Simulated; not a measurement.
Computed results, one entry a study.

## (AlN)2(MgO)2 [0001] superlattice, started as wurtzite: the cell at rest

Symmetry: P3m1, No. 156, trigonal system. The conventional cell has a = 3.419 Å, b = 3.419 Å, c = 8.615 Å, α = 90.00°, β = 90.00°, γ = 120.00°. Nearest to Al lie 4 O at 1.86 to 1.97 Å and 1 N at 1.90 Å. Nearest to Al lie 4 N at 1.91 to 2.02 Å and 1 O at 2.37 Å. Nearest to Mg lie 4 N at 1.97 to 2.31 Å and 1 O at 2.54 Å. Nearest to Mg lie 4 O at 2.02 to 2.25 Å and 1 N at 2.09 Å. N has 4 Al at 1.90 to 2.02 Å and 1 Mg at 2.31 Å nearest. Nearest to N lie 1 Al at 1.91 Å and 4 Mg at 1.97 to 2.09 Å. Farther neighbours and most contacts between anions are not listed.

* method: DFT PBE, scalar-relativistic, plane waves, PAW
* program: unnamed code
* settings of one run: cutoff 420 eV, 9×9×4 k-mesh, fixed occupations
* cost: 4 runs, 85 s in all on 4 threads of Arm Neoverse V1, shared host (the runs of this entry)
* notes: The structure was built from a prototype and need not be the compound’s stable phase. The starting cell was built on a prototype and not taken from a measurement, so the phase need not exist.
* space group after relaxation (within 0.01 Å): P3m1
* lattice constant a: 3.419 Å
* lattice constant b: 3.419 Å
* lattice constant c: 8.615 Å
* volume per atom: 10.9 Å³
* gap on the k-mesh: 1.93 eV

The largest force component left is 0.17 meV/Å and the pressure is 0.000 GPa, within the tolerances set. The cell now holds 10.90 Å³/atom. The relaxation keeps the symmetry of its start, so it says nothing on stability against lower symmetry.

[Hosts, paths, dates, database ids (printed as entryN), source tags and the programs' standing remarks are cut or masked in the printed files.]
